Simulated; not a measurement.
Computed results, one entry a study.

## Localised basis functions on random alloy of the zinc-blende GaP-InP line, x = 0.25 (64 atoms)

The cell holds 64 atoms: 24 Ga, 32 P and 8 In. Its edges and angles: a = 11.245 Å, b = 11.245 Å, c = 11.245 Å, α = 90.0°, β = 90.0°, γ = 90.0°. It derives from GaP (zinc-blende GaP-InP) and InP, repeated 2×2×2. zinc-blende GaP-InP: 64 atoms, 8 of 32 Ga sites given to In at random, cell and internal coordinates interpolated linearly between the end members (Vegard's rule); not relaxed, displaced by a Gaussian of 0.02 A. Lattice constants are starting values near those of PBE.

| Property | Result |
| --- | --- |
| method | Kohn-Sham DFT, PBE, PAW (set soft_2), plane waves (and 3 further levels or steps) |
| program | unnamed code |
| settings of one run | cutoff 420 eV, 1×1×1 k-mesh, fixed occupations, threads 4, repeats 1×1×1, PAW set soft 2 |
| cost | 12 runs, 22 min in all on 4 threads of Arm Neoverse V2, shared host (the runs of this entry) |
| notes | One k-point samples the zone, so gaps and level spacings can miss the band edges. The geometry was built by rule, was displaced at random and isn’t relaxed at this level: its force components are 0.57 eV/Å r.m.s. The host structure and its lattice constant were typed by rule, without a check against the phase diagram. Only the Γ point is sampled, in a cell whose shortest periodic width is 11 Å. |
| free energy per atom | -2496.4521 eV/atom |
| density | 4.184 g/cm³ |
| pressure | 1.051 GPa |
| r.m.s. force component | 0.5674 eV/Å |
| spacing of highest filled and lowest empty level | 1.064 eV |
| wall time of the 12 DFT runs | 22 min |

Against plane waves at 750 eV, the forces differ by 0.16 meV/Å (0.029 %) with support functions medium, and by 0.015 meV/Å in the closest run (support functions high). At 64 atoms the fastest of the runs at a preset level, support functions low, takes 5.5 times the time of plane waves, in 21 SCF cycles against 9.

[Hosts, paths, dates, database ids (printed as entryN), source tags and the programs' standing remarks are cut or masked in the printed files.]
